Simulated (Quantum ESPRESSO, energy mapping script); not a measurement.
**Fe: J from the energies of magnetic orders**

Aim: the exchange couplings of Fe from the energies of a few collinear orders, and the ordering temperature that they give.

Main program and level: Quantum ESPRESSO 7.5; PBE; plane waves, collinear spin, no spin–orbit coupling.

The database entry behind the starting cell differs from later determinations by our own check (an axis about 0.7 % long against later determinations), so it need not match the best structure at ambient conditions.

### 1. Starting point

It takes space group Im-3m (No. 229, cubic). The conventional cell has a = 2.886 Å, b = 2.886 Å, c = 2.886 Å, α = 90.00°, β = 90.00°, γ = 90.00°. Nearest to Fe lie 8 Fe at 2.50 Å.

No correction acts on the open shell here, which makes this the cheap baseline. These runs use Quantum ESPRESSO.

### 2. A first run with parallel moments

One run in the crystal's own cell, under PBE, Quantum ESPRESSO with GBRV potentials, shows which elements keep a moment. Transition or f elements with 0.3 μB or more enter the spin model; moments induced on other atoms do not.

pw.in reads:

```
&control
  calculation = 'scf'
  prefix = 'pw'
  outdir = './tmp/'
  pseudo_dir = './pseudo/'
  verbosity = 'low'
/
&system
  ibrav = 0
  nat = 1
  ntyp = 1
  ecutwfc = 45
  ecutrho = 360
  nbnd = 17
  occupations = 'smearing'
  smearing = 'fd'
  degauss = 0.00734986
  nspin = 2
  starting_magnetization(1) = 0.1750
/
&electrons
  conv_thr = 2.5e-09
  electron_maxstep = 120
  mixing_beta = 0.3
  mixing_mode = 'plain'
/
ATOMIC_SPECIES
  Fe 55.8450 Fe.upf
CELL_PARAMETERS angstrom
  -1.44300000 1.44300000 1.44300000
  1.44300000 -1.44300000 1.44300000
  1.44300000 1.44300000 -1.44300000
ATOMIC_POSITIONS crystal
  Fe 0.00000000 0.00000000 0.00000000
K_POINTS automatic
  18 18 18 0 0 0
```

Command:

```sh
OMP_NUM_THREADS=1 mpirun -n 4 pw.x -nk 4 -in pw.in > pw.out
```

Log:

```text
Program PWSCF v.7.5 starts
[...]
unit-cell volume          =      81.1065 (a.u.)^3
     number of atoms/cell      =            1
[...]
number of electrons       =        16.00
     number of Kohn-Sham states=           17
     kinetic-energy cutoff     =      45.0000  Ry
     charge density cutoff     =     360.0000  Ry
     scf convergence threshold =      2.5E-09
[...]
Exchange-correlation=  SLA  PW   PBX  PBC
[...]
atomic species   magnetization
[...]
48 Sym. Ops., with inversion, found
[...]
number of k points=   195  Fermi-Dirac smearing, width (Ry)=  0.0073
[...]
iteration #  1     ecut=    45.00 Ry     beta= 0.30
[...]
total energy              =    -249.84166374 Ry
     estimated scf accuracy    <       2.42602870 Ry
     total magnetization       =     1.98 Bohr mag/cell
     absolute magnetization    =     1.98 Bohr mag/cell
     iteration #  2     ecut=    45.00 Ry     beta= 0.30
[...]
total energy              =    -250.33186399 Ry
     estimated scf accuracy    <       0.06205104 Ry
     total magnetization       =     2.49 Bohr mag/cell
     absolute magnetization    =     2.52 Bohr mag/cell
     iteration #  3     ecut=    45.00 Ry     beta= 0.30
[...]
total energy              =    -250.34544385 Ry
     estimated scf accuracy    <       0.00363848 Ry
     total magnetization       =     2.38 Bohr mag/cell
     absolute magnetization    =     2.44 Bohr mag/cell
[...]
total energy              =    -250.34688481 Ry
[...]
iteration # 11     ecut=    45.00 Ry     beta= 0.30
[...]
total energy              =    -250.34688482 Ry
     estimated scf accuracy    <       0.00000003 Ry
     total magnetization       =     2.36 Bohr mag/cell
     absolute magnetization    =     2.50 Bohr mag/cell
     iteration # 12     ecut=    45.00 Ry     beta= 0.30
[...]
Magnetic moment per site  (integrated on atomic sphere of radius R)
     atom   1 (R=0.413)  charge= 14.4346  magn=  2.4183
     End of self-consistent calculation
     Number of k-points >= 100: set verbosity='high' to print the bands.
     the Fermi energy is    16.9725 ev
!    total energy              =    -250.34688483 Ry
     estimated scf accuracy    <          2.6E-10 Ry
     smearing contrib. (-TS)   =      -0.00258942 Ry
     internal energy E=F+TS    =    -250.34429541 Ry
     The total energy is F=E-TS. E is the sum of the following terms:
     one-electron contribution =    -118.55011808 Ry
     hartree contribution      =      68.23664735 Ry
     xc contribution           =     -29.20454329 Ry
     ewald contribution        =    -170.82628139 Ry
     total magnetization       =     2.36 Bohr mag/cell
     absolute magnetization    =     2.50 Bohr mag/cell
     convergence has been achieved in  12 iterations
=------------------------------------------------------------------------------=
   JOB DONE.
=------------------------------------------------------------------------------=
```

Run time: 13 s. Hardware: 4 MPI ranks of Arm Neoverse V2, shared host; peak memory 0.25 GiB; 53 s of CPU time.

Spin moment in the sphere by atom:

| atom | spin moment in the sphere (μB) |
| --- | --- |
| Fe1 | 2.42 |

The run ends ferromagnetic; Fe carries the moments.

### 3. Run 1 (parallel; cell A, 2 atoms)

Each cell gets its own parallel run on the same mesh, so that most of the mesh error cancels in the differences.

The potential files are GBRV's for PBE; pw.x takes the functional from them.

pw.in, as its differences from that of step 2:

```diff
@@ -9,3 +9,3 @@
   ibrav = 0
-  nat = 1
+  nat = 2
   ntyp = 1
@@ -13,3 +13,3 @@
   ecutrho = 360
-  nbnd = 17
+  nbnd = 30
   occupations = 'smearing'
@@ -21,3 +21,3 @@
 &electrons
-  conv_thr = 2.5e-09
+  conv_thr = 5.0e-09
   electron_maxstep = 120
@@ -31,6 +31,7 @@
   1.44300000 -1.44300000 1.44300000
-  1.44300000 1.44300000 -1.44300000
+  2.88600000 2.88600000 0.00000000
 ATOMIC_POSITIONS crystal
   Fe 0.00000000 0.00000000 0.00000000
+  Fe 0.50000000 0.50000000 0.50000000
 K_POINTS automatic
-  18 18 18 0 0 0
+  14 14 8 0 0 0
```

Log:

```text
[banner, memory and clock lines left out]
Program PWSCF v.7.5 starts
[...]
unit-cell volume          =     162.2130 (a.u.)^3
     number of atoms/cell      =            2
[...]
number of electrons       =        32.00
     number of Kohn-Sham states=           30
     kinetic-energy cutoff     =      45.0000  Ry
     charge density cutoff     =     360.0000  Ry
     scf convergence threshold =      5.0E-09
[...]
Exchange-correlation=  SLA  PW   PBX  PBC
[...]
atomic species   magnetization
[...]
8 Sym. Ops., with inversion, found
[...]
number of k points=   285  Fermi-Dirac smearing, width (Ry)=  0.0073
[...]
iteration #  1     ecut=    45.00 Ry     beta= 0.30
[...]
total energy              =    -499.69540050 Ry
     estimated scf accuracy    <       4.82280372 Ry
     total magnetization       =     3.98 Bohr mag/cell
     absolute magnetization    =     3.99 Bohr mag/cell
     iteration #  2     ecut=    45.00 Ry     beta= 0.30
[...]
total energy              =    -500.66583404 Ry
     estimated scf accuracy    <       0.11616225 Ry
     total magnetization       =     4.97 Bohr mag/cell
     absolute magnetization    =     5.04 Bohr mag/cell
     iteration #  3     ecut=    45.00 Ry     beta= 0.30
[...]
total energy              =    -500.69125779 Ry
     estimated scf accuracy    <       0.00695411 Ry
     total magnetization       =     4.77 Bohr mag/cell
     absolute magnetization    =     4.88 Bohr mag/cell
     iteration #  4     ecut=    45.00 Ry     beta= 0.30
[...]
total energy              =    -500.69212220 Ry
     estimated scf accuracy    <       0.00705408 Ry
     total magnetization       =     4.77 Bohr mag/cell
     absolute magnetization    =     4.99 Bohr mag/cell
     iteration #  5     ecut=    45.00 Ry     beta= 0.30
[...]
total energy              =    -500.69385617 Ry
     estimated scf accuracy    <       0.00189738 Ry
     total magnetization       =     4.71 Bohr mag/cell
     absolute magnetization    =     4.95 Bohr mag/cell
     iteration #  6     ecut=    45.00 Ry     beta= 0.30
[...]
total energy              =    -500.69340783 Ry
     estimated scf accuracy    <       0.00196448 Ry
     total magnetization       =     4.69 Bohr mag/cell
     absolute magnetization    =     4.94 Bohr mag/cell
     iteration #  7     ecut=    45.00 Ry     beta= 0.30
[...]
total energy              =    -500.69388622 Ry
     estimated scf accuracy    <       0.00008960 Ry
     total magnetization       =     4.71 Bohr mag/cell
     absolute magnetization    =     4.99 Bohr mag/cell
     iteration #  8     ecut=    45.00 Ry     beta= 0.30
[...]
total energy              =    -500.69387045 Ry
     estimated scf accuracy    <       0.00005848 Ry
     total magnetization       =     4.71 Bohr mag/cell
     absolute magnetization    =     4.99 Bohr mag/cell
     iteration #  9     ecut=    45.00 Ry     beta= 0.30
[...]
total energy              =    -500.69388261 Ry
     estimated scf accuracy    <       0.00000204 Ry
     total magnetization       =     4.72 Bohr mag/cell
     absolute magnetization    =     5.00 Bohr mag/cell
     iteration # 10     ecut=    45.00 Ry     beta= 0.30
[...]
total energy              =    -500.69388283 Ry
     estimated scf accuracy    <       0.00000080 Ry
     total magnetization       =     4.72 Bohr mag/cell
     absolute magnetization    =     5.00 Bohr mag/cell
     iteration # 11     ecut=    45.00 Ry     beta= 0.30
[...]
total energy              =    -500.69388356 Ry
     estimated scf accuracy    <       0.00000003 Ry
     total magnetization       =     4.72 Bohr mag/cell
     absolute magnetization    =     5.00 Bohr mag/cell
     iteration # 12     ecut=    45.00 Ry     beta= 0.30
[...]
total energy              =    -500.69388357 Ry
     estimated scf accuracy    <          6.7E-09 Ry
     total magnetization       =     4.72 Bohr mag/cell
     absolute magnetization    =     5.00 Bohr mag/cell
     iteration # 13     ecut=    45.00 Ry     beta= 0.30
[...]
Magnetic moment per site  (integrated on atomic sphere of radius R)
     atom   1 (R=0.413)  charge= 14.4349  magn=  2.4223
     atom   2 (R=0.413)  charge= 14.4349  magn=  2.4223
     End of self-consistent calculation
     Number of k-points >= 100: set verbosity='high' to print the bands.
     the Fermi energy is    16.9726 ev
!    total energy              =    -500.69388359 Ry
     estimated scf accuracy    <          8.6E-10 Ry
     smearing contrib. (-TS)   =      -0.00505027 Ry
     internal energy E=F+TS    =    -500.68883332 Ry
     The total energy is F=E-TS. E is the sum of the following terms:
     one-electron contribution =    -237.10514876 Ry
     hartree contribution      =     136.47938970 Ry
     xc contribution           =     -58.41051148 Ry
     ewald contribution        =    -341.65256279 Ry
     total magnetization       =     4.72 Bohr mag/cell
     absolute magnetization    =     5.00 Bohr mag/cell
     convergence has been achieved in  13 iterations
```

Wall time 59 s (4 MPI ranks); peak memory 0.48 GiB.

Spin moment in the sphere by atom:

| atom | spin moment in the sphere (μB) |
| --- | --- |
| Fe1 | 2.42 |
| Fe2 | 2.42 |

The run ends ferromagnetic.

### 4. Run 2 (compensated +−; cell A, 2 atoms)

This order reverses 4 of the 8 neighbours at 2.50 Å, 4 of the 6 neighbours at 2.89 Å and 8 of the 12 neighbours at 4.08 Å, counted for an average magnetic atom.

pw.in, as its differences from that of step 3:

```diff
@@ -10,6 +10,6 @@
   nat = 2
-  ntyp = 1
+  ntyp = 2
   ecutwfc = 45
   ecutrho = 360
-  nbnd = 30
+  nbnd = 27
   occupations = 'smearing'
@@ -19,2 +19,3 @@
   starting_magnetization(1) = 0.1750
+  starting_magnetization(2) = -0.1750
 /
@@ -27,3 +28,4 @@
 ATOMIC_SPECIES
-  Fe 55.8450 Fe.upf
+  Fe1 55.8450 Fe.upf
+  Fe2 55.8450 Fe.upf
 CELL_PARAMETERS angstrom
@@ -33,4 +35,4 @@
 ATOMIC_POSITIONS crystal
-  Fe 0.00000000 0.00000000 0.00000000
-  Fe 0.50000000 0.50000000 0.50000000
+  Fe1 0.00000000 0.00000000 0.00000000
+  Fe2 0.50000000 0.50000000 0.50000000
 K_POINTS automatic
```

Log:

```text
[banner, memory and clock lines left out]
Program PWSCF v.7.5 starts
[...]
unit-cell volume          =     162.2130 (a.u.)^3
     number of atoms/cell      =            2
[...]
number of electrons       =        32.00
     number of Kohn-Sham states=           27
     kinetic-energy cutoff     =      45.0000  Ry
     charge density cutoff     =     360.0000  Ry
     scf convergence threshold =      5.0E-09
[...]
Exchange-correlation=  SLA  PW   PBX  PBC
[...]
atomic species   magnetization
[...]
8 Sym. Ops., with inversion, found
[...]
number of k points=   285  Fermi-Dirac smearing, width (Ry)=  0.0073
[...]
iteration #  1     ecut=    45.00 Ry     beta= 0.30
[...]
total energy              =    -499.66217726 Ry
     estimated scf accuracy    <       4.90613626 Ry
     total magnetization       =     0.00 Bohr mag/cell
     absolute magnetization    =     3.90 Bohr mag/cell
     iteration #  2     ecut=    45.00 Ry     beta= 0.30
[...]
total energy              =    -500.64101434 Ry
     estimated scf accuracy    <       0.09380818 Ry
     total magnetization       =     0.00 Bohr mag/cell
     absolute magnetization    =     4.78 Bohr mag/cell
     iteration #  3     ecut=    45.00 Ry     beta= 0.30
[...]
total energy              =    -500.65940139 Ry
     estimated scf accuracy    <       0.00707365 Ry
     total magnetization       =     0.00 Bohr mag/cell
     absolute magnetization    =     4.71 Bohr mag/cell
[...]
total energy              =    -500.66104641 Ry
[...]
iteration # 13     ecut=    45.00 Ry     beta= 0.30
[...]
total energy              =    -500.66104644 Ry
     estimated scf accuracy    <       0.00000003 Ry
     total magnetization       =    -0.00 Bohr mag/cell
     absolute magnetization    =     4.57 Bohr mag/cell
     iteration # 14     ecut=    45.00 Ry     beta= 0.30
[...]
Magnetic moment per site  (integrated on atomic sphere of radius R)
     atom   1 (R=0.413)  charge= 14.4279  magn=  2.2155
     atom   2 (R=0.413)  charge= 14.4279  magn= -2.2155
     End of self-consistent calculation
     Number of k-points >= 100: set verbosity='high' to print the bands.
     the Fermi energy is    17.3416 ev
!    total energy              =    -500.66104647 Ry
     estimated scf accuracy    <          3.5E-10 Ry
     smearing contrib. (-TS)   =      -0.00750920 Ry
     internal energy E=F+TS    =    -500.65353727 Ry
     The total energy is F=E-TS. E is the sum of the following terms:
     one-electron contribution =    -236.88172687 Ry
     hartree contribution      =     136.20580273 Ry
     xc contribution           =     -58.32505034 Ry
     ewald contribution        =    -341.65256279 Ry
     total magnetization       =    -0.00 Bohr mag/cell
     absolute magnetization    =     4.57 Bohr mag/cell
     convergence has been achieved in  14 iterations
```

It took 57 s on 4 MPI ranks; peak memory 0.47 GiB.

Spin moment in the sphere by atom:

| atom | spin moment in the sphere (μB) |
| --- | --- |
| Fe1 | 2.22 |
| Fe2 | -2.22 |

The run ends antiferromagnetic, 231.75 meV a magnetic atom above the parallel order of its cell (energies taken at zero occupation width, not the printed F).

### 5. Order 3: parallel, cell B of 2 atoms

A new cell needs its own zero of energy.

This run holds the same structure in another cell (a 2.499 → 2.886 Å, b 2.499 → 2.886 Å, c 4.081 → 2.886 Å, γ 109.5 → 90.0°).

pw.in reads:

```
&control
  calculation = 'scf'
  prefix = 'pw'
  outdir = './tmp/'
  pseudo_dir = './pseudo/'
  verbosity = 'low'
/
&system
  ibrav = 0
  nat = 2
  ntyp = 1
  ecutwfc = 45
  ecutrho = 360
  nbnd = 30
  occupations = 'smearing'
  smearing = 'fd'
  degauss = 0.00734986
  nspin = 2
  starting_magnetization(1) = 0.1750
/
&electrons
  conv_thr = 5.0e-09
  electron_maxstep = 120
  mixing_beta = 0.3
  mixing_mode = 'plain'
/
ATOMIC_SPECIES
  Fe 55.8450 Fe.upf
CELL_PARAMETERS angstrom
  0.00000000 -2.88600000 0.00000000
  -2.88600000 0.00000000 0.00000000
  0.00000000 0.00000000 -2.88600000
ATOMIC_POSITIONS crystal
  Fe 0.50000000 0.50000000 0.50000000
  Fe 0.00000000 0.00000000 0.00000000
K_POINTS automatic
  11 11 11 0 0 0
```

Log:

```text
[banner, memory and clock lines left out]
Program PWSCF v.7.5 starts
[...]
unit-cell volume          =     162.2130 (a.u.)^3
     number of atoms/cell      =            2
[...]
number of electrons       =        32.00
     number of Kohn-Sham states=           30
     kinetic-energy cutoff     =      45.0000  Ry
     charge density cutoff     =     360.0000  Ry
[...]
internal energy E=F+TS    =    -500.68862213 Ry
     The total energy is F=E-TS. E is the sum of the following terms:
     one-electron contribution =    -237.09930118 Ry
     hartree contribution      =     136.47417745 Ry
     xc contribution           =     -58.41093561 Ry
     ewald contribution        =    -341.65256279 Ry
     total magnetization       =     4.74 Bohr mag/cell
     absolute magnetization    =     5.01 Bohr mag/cell
     convergence has been achieved in  13 iterations
[key lines of the parts left out:]
!    total energy              =    -500.69378761 Ry
the Fermi energy is    16.9662 ev
```

Elapsed: 11 s, on 4 MPI ranks; peak memory 0.31 GiB.

The run ends ferromagnetic. For each magnetic atom its energy differs from the parallel run of the first cell by 1.04 meV, an error that one common reference would have brought in.

### 6. Compensated +− start in cell B (2 atoms)

This order reverses 8 of the 8 neighbours at 2.50 Å, 0 of the 6 neighbours at 2.89 Å and 0 of the 12 neighbours at 4.08 Å, counted for an average magnetic atom.

pw.in, as its differences from that of step 5:

```diff
@@ -10,6 +10,6 @@
   nat = 2
-  ntyp = 1
+  ntyp = 2
   ecutwfc = 45
   ecutrho = 360
-  nbnd = 30
+  nbnd = 27
   occupations = 'smearing'
@@ -19,2 +19,3 @@
   starting_magnetization(1) = 0.1750
+  starting_magnetization(2) = -0.1750
 /
@@ -27,3 +28,4 @@
 ATOMIC_SPECIES
-  Fe 55.8450 Fe.upf
+  Fe1 55.8450 Fe.upf
+  Fe2 55.8450 Fe.upf
 CELL_PARAMETERS angstrom
@@ -33,4 +35,4 @@
 ATOMIC_POSITIONS crystal
-  Fe 0.50000000 0.50000000 0.50000000
-  Fe 0.00000000 0.00000000 0.00000000
+  Fe1 0.50000000 0.50000000 0.50000000
+  Fe2 0.00000000 0.00000000 0.00000000
 K_POINTS automatic
```

Log:

```text
[banner, memory and clock lines left out]
Program PWSCF v.7.5 starts
[...]
unit-cell volume          =     162.2130 (a.u.)^3
     number of atoms/cell      =            2
[...]
number of electrons       =        32.00
     number of Kohn-Sham states=           27
     kinetic-energy cutoff     =      45.0000  Ry
     charge density cutoff     =     360.0000  Ry
[...]
internal energy E=F+TS    =    -500.61325185 Ry
     The total energy is F=E-TS. E is the sum of the following terms:
     one-electron contribution =    -236.92237718 Ry
     hartree contribution      =     136.23876372 Ry
     xc contribution           =     -58.27707561 Ry
     ewald contribution        =    -341.65256279 Ry
     total magnetization       =     0.00 Bohr mag/cell
     absolute magnetization    =     4.11 Bohr mag/cell
     convergence has been achieved in  15 iterations
[key lines of the parts left out:]
!    total energy              =    -500.62674899 Ry
the Fermi energy is    17.3675 ev
```

Wall time 12 s (4 MPI ranks); peak memory 0.31 GiB.

The run ends antiferromagnetic, 484.39 meV a magnetic atom above the parallel order of its cell (energies taken at zero occupation width, not the printed F).

### 7. Parallel start in cell C (3 atoms)

The parallel order again, as the reference for this cell.

pw.in reads:

```
&control
  calculation = 'scf'
  prefix = 'pw'
  outdir = './tmp/'
  pseudo_dir = './pseudo/'
  verbosity = 'low'
/
&system
  ibrav = 0
  nat = 3
  ntyp = 1
  ecutwfc = 45
  ecutrho = 360
  nbnd = 43
  occupations = 'smearing'
  smearing = 'fd'
  degauss = 0.00734986
  nspin = 2
  starting_magnetization(1) = 0.1750
/
&electrons
  conv_thr = 7.5e-09
  electron_maxstep = 120
  mixing_beta = 0.3
  mixing_mode = 'plain'
/
ATOMIC_SPECIES
  Fe 55.8450 Fe.upf
CELL_PARAMETERS angstrom
  -1.44300000 1.44300000 1.44300000
  0.00000000 -2.88600000 2.88600000
  2.88600000 2.88600000 0.00000000
ATOMIC_POSITIONS crystal
  Fe 0.00000000 0.00000000 0.00000000
  Fe 0.66666667 0.66666667 0.33333333
  Fe 0.33333333 0.33333333 0.66666667
K_POINTS automatic
  13 9 9 0 0 0
```

Log:

```text
[banner, memory and clock lines left out]
Program PWSCF v.7.5 starts
[...]
unit-cell volume          =     243.3195 (a.u.)^3
     number of atoms/cell      =            3
[...]
number of electrons       =        48.00
     number of Kohn-Sham states=           43
     kinetic-energy cutoff     =      45.0000  Ry
     charge density cutoff     =     360.0000  Ry
[...]
internal energy E=F+TS    =    -751.03273838 Ry
     The total energy is F=E-TS. E is the sum of the following terms:
     one-electron contribution =    -355.64996153 Ry
     hartree contribution      =     204.71148885 Ry
     xc contribution           =     -87.61542152 Ry
     ewald contribution        =    -512.47884418 Ry
     total magnetization       =     7.09 Bohr mag/cell
     absolute magnetization    =     7.51 Bohr mag/cell
     convergence has been achieved in  12 iterations
[key lines of the parts left out:]
!    total energy              =    -751.04058949 Ry
the Fermi energy is    16.9709 ev
```

It took 60 s on 4 MPI ranks; peak memory 0.53 GiB; 4 min of CPU time.

The run ends ferromagnetic. For each magnetic atom its energy differs from the parallel run of the first cell by 1.70 meV, an error that one common reference would have brought in.

[end of part 1 of 2]

[Logs and program files are shortened in this print: banners, set-up blocks, solver, clock and traceback lines can be left out without a mark of their own.]

[Logs are printed without paths, hosts, clocks, repeated set-up lines and the standing remarks that a program may print on its own settings, such as how far it seeks lower states.]

[Hosts, paths, dates, database ids (printed as entryN), source tags and the programs' standing remarks are cut or masked in the printed files.]

[Where a cell is said to come from a database of computed structures, the database is the Materials Project.]
